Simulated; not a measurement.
# CCH3 on Nb(110), longbridge start, 2x2 cell: work function, bands and core levels, part 3 of 3

Aim: how the adsorbate changes the work function, the valence spectrum and the core levels in CCH3 on Nb(110), longbridge start, 2x2 cell.

DFT, PBE, plane-wave PAW, default files, scalar-relativistic.

So far, work function, upper face (eV): step 2 (the clean face) 4.48; step 3 (relaxation) 3.91; step 4 (layer-resolved bands, DOS and potential) 3.90.

## (6) A slab without images along the normal

Cutting the Coulomb interaction along the normal removes the images by another route.

The input, input.yaml:

```yaml
crystal:
  lattice:
    - [6.62, 0.0, 0.0]
    - [3.31, 4.6810468915, 0.0]
    - [0.0, 0.0, 24.9015703372]
  atoms:
    - { symbol: H, position: [0.4292983412, -6.95368e-05, 0.7070191987] }
    - { symbol: H, position: [0.1032518344, 0.1893259972, 0.7118354236] }
    - { symbol: H, position: [0.2923782033, 0.8108321199, 0.7118439113] }
    - { symbol: C, position: [0.2700568941, 2.15504e-05, 0.6937599228] }
    - { symbol: C, position: [0.2486348548, 5.2751e-06, 0.6330502274] }
    - { symbol: Nb, position: [-0.005095105, -1.73763e-05, 0.5814270742] }
    - { symbol: Nb, position: [0.5029514373, -1.79991e-05, 0.5808549818] }
    - { symbol: Nb, position: [0.011569852, 0.4744901721, 0.5812771664] }
    - { symbol: Nb, position: [0.4860747647, 0.5254769444, 0.5812753734] }
    - { symbol: Nb, position: [0.7498828132, 0.4994735027, 0.4897109251] }
    - { symbol: Nb, position: [0.2493961765, 0.5004501759, 0.4897106425] }
    - { symbol: Nb, position: [0.7490998335, -3.87323e-05, 0.4889159828] }
    - { symbol: Nb, position: [0.2498259758, -3.5709e-05, 0.4886415694] }
    - { symbol: Nb, position: [0.0, 0.0, 0.395176823] }
    - { symbol: Nb, position: [0.5, 0.0, 0.395176823] }
    - { symbol: Nb, position: [0.0, 0.5, 0.395176823] }
    - { symbol: Nb, position: [0.5, 0.5, 0.395176823] }
    - { symbol: Nb, position: [0.75, 0.5, 0.301185825] }
    - { symbol: Nb, position: [0.25, 0.5, 0.301185825] }
    - { symbol: Nb, position: [0.75, 0.0, 0.301185825] }
    - { symbol: Nb, position: [0.25, 0.0, 0.301185825] }
  periodic: [true, true, false]
kpoints:
  mp_grid: { grid: [8, 8, 1] }
scf:
  occupations: { method: fermi_dirac, width: 0.05 }
  n_extra_bands: 22
hamiltonian:
  xc: pbe
  pseudopotentials: { kind: paw }
output:
  forces: true
  write_potential: true
  volumetric_format: []
  dos:
    projected:
      site_lists:
        adsorbate: [0, 1, 2, 3, 4]
        layer_1: [5, 6, 7, 8]
        layer_2: [9, 10, 11, 12]
        layer_3: [13, 14, 15, 16]
        other_layers: [17, 18, 19, 20]
    de: 0.05
    e_range: [-30, 12]
    method: { smearing: { sigma: 0.15, scheme: gaussian } }
```

On the command line:

```console
> dft run input.yaml --threads 8 --pin off --max-ram 20480MiB --backend cpu --events-out ev --progress --plain --runs-dir out
```

Run time: 46 s. Hardware: 8 threads of AMD EPYC 9R45, shared host; peak memory 8.5 GiB.

Numbers from this step:

* free energy: -73379.0177 eV
* Fermi energy: -4.222 eV

Simulated valence spectra by photon energy, shown to 13 eV, since a deeper line would dwarf them at some energies; the 100 % can be that line's tail at the edge; this run's widths, added to any smearing of the DOS itself: Gaussian 0.2 eV, Lorentzian 0.1 eV plus 0.08 an eV of depth. Table of intensity by binding energy, zero at the Fermi level; values in % of the maximum within 13 eV:

| binding energy (eV) | 21.2 eV | 60 eV | 1486.7 eV | 5950 eV |
| --- | --- | --- | --- | --- |
| -1 | 1.99 | 1.64 | 2.06 | 2.52 |
| 0 | 45.9 | 28.5 | 46.3 | 48.8 |
| 1 | 88.7 | 51.0 | 88.9 | 80.1 |
| 2 | 70.5 | 61.2 | 63.2 | 61.7 |
| 3 | 52.3 | 38.8 | 53.7 | 75.0 |
| 4 | 10.7 | 14.7 | 11.0 | 28.9 |
| 5 | 17.8 | 50.8 | 5.74 | 15.1 |
| 6 | 30.8 | 91.4 | 2.36 | 4.86 |
| 7 | 5.18 | 15.5 | 1.11 | 2.28 |
| 8 | 2.06 | 7.93 | 1.08 | 2.15 |
| 9 | 5.15 | 28.8 | 2.97 | 4.77 |
| 10 | 3.07 | 17.5 | 2.00 | 3.49 |
| 11 | 0.813 | 5.01 | 0.936 | 2.08 |
| 12 | - | 4.35 | 0.909 | 2.11 |

The planar mean, electrostatic potential oscillates, so the rows of the table below give means over windows of 2.36 Å about each position, cut where the curve ends. Its maxima inside the range that stand out by 2 % of the span (Å: eV): 8.7: -1.04, 11.1: -1.12, 13.3: -1.56, 16.5: 2.95. Its minima: 7.5: -21.7, 9.9: -21.4, 12.2: -21.3, 14.5: -21.6, 17.6: -0.221.

From the Fermi level. The planar mean, electrostatic potential by z; means over each step:

```csv
z (Å),"planar mean, electrostatic potential (eV)"
1.18,4.54
3.54,4.52
5.90,0.307
8.26,-10.9
10.62,-10.8
12.98,-11.3
15.34,-8.09
17.70,2.02
20.06,3.89
22.42,3.90
24.78,3.90
27.14,3.90
29.50,3.90
31.86,3.90
34.22,4.08
36.58,4.54
38.94,4.54
41.30,4.54
43.66,4.54
```

Spectra as before, but with a recipe of its own (widths, and in some runs the light), which changes peak heights and what is resolved: Gaussian 0.2 eV, Lorentzian 0.1 eV plus 0.08 times the binding energy, linear light, analyser at 30°, emission 60° from the normal, Fermi edge at 300 K; some photon energies differ too.

Side by side:

```
                      quantity  this run  base run  difference
work function, upper face (eV)    3.9029     3.903     -1.0e-4
work function, lower face (eV)     4.541    4.5407      3.0e-4
```

The work function move by 0.00 eV at most against the base run, so this change doesn't matter for them.

## (7) Results

| Quantity | Value |
| --- | --- |
| work function | 3.90 eV (other face 4.54 eV) |
| change from the clean face | -0.58 eV |
| Nb 4d centre of the filled part above −10 eV, from the plotted curve, layer 1 | -1.73 eV |
| Nb 4d centre of the filled part above −10 eV, from the plotted curve, layer 3 | -1.69 eV |
| C core shifts among the listed atoms, from the last listed one | +0.00 to +2.11 eV |
| Nb core shifts among the listed atoms, from the last listed one | +0.00 to +0.21 eV |

**Reading.** The Fermi level of CCH3 on Nb(110), longbridge start, 2x2 cell lies 3.90 eV (other face 4.54 eV) below the vacuum, a change of -0.58 eV from the clean face. Only the strongest levels a point were stored, too few to count surface states. After relaxation C5 stands 1.29 Å above the top layer, bonded to 4 Nb atoms at 2.12 to 2.57 Å. The bare lower face differs from the lower face of the clean 1×1 slab by 0.00 eV, a measure of the error from mesh and slab. Core shifts: C +0.00 to +2.11 eV; Nb +0.00 to +0.21 eV. Among the sites run, the most bound C 1s level is that of C4 (adsorbate), bonded to 3 H and 1 C; the least bound, 2.11 eV shallower, that of C5 (adsorbate), bonded to 4 Nb and 1 C. That is the order that electronegative neighbours give as a rule, though screening of the hole enters too. Among the sites run, the most bound Nb 3d level is that of Nb8 (layer 1), bonded to 10 Nb and 1 C; the least bound, 0.21 eV shallower, that of Nb14 (layer 3), bonded to 14 Nb. At 21.2 eV the valence spectrum has its highest listed peaks within 10.8 eV at 0.5 eV (Nb 4d), 1.4 eV (Nb 4d) and 2.4 eV (Nb 4d). At 1486.7 eV the valence spectrum has its highest listed peaks within 13 eV at 0.5 eV (Nb 4d), 1.4 eV (Nb 4d) and 2.5 eV (Nb 4d). The shell named is the one with most of the intensity, cross sections included, not always the one with most states there. In the main run, from 1486.7 eV towards hard X-rays the Nb 5s share grows by 16 points, as its cross section falls more slowly with photon energy than those of the shells it gains on. With Coulomb interaction cut along the normal, the work function stays within 0.02 eV. The window's lower edge cuts through the Nb 4p line, so its counts, centres and shares of the area are artefacts of the cut. The slab's own atoms span 7.0 Å, so bulk bands appear as a few quantum-well levels, and states of the two faces can mix. The program warns of density or levels in the vacuum in some of these runs, so vacuum levels and energy differences can be a little off.

[Logs are printed without paths, hosts, clocks, repeated set-up lines and the standing remarks that a program may print on its own settings, such as how far it seeks lower states.]

[Hosts, paths, dates, database ids (printed as entryN), source tags and the programs' standing remarks are cut or masked in the printed files.]

[Maps of the electrostatic potential energy from the program leave out the sawtooth potential of an applied field or a dipole correction, so their vacuum need not be flat; work functions include it.]
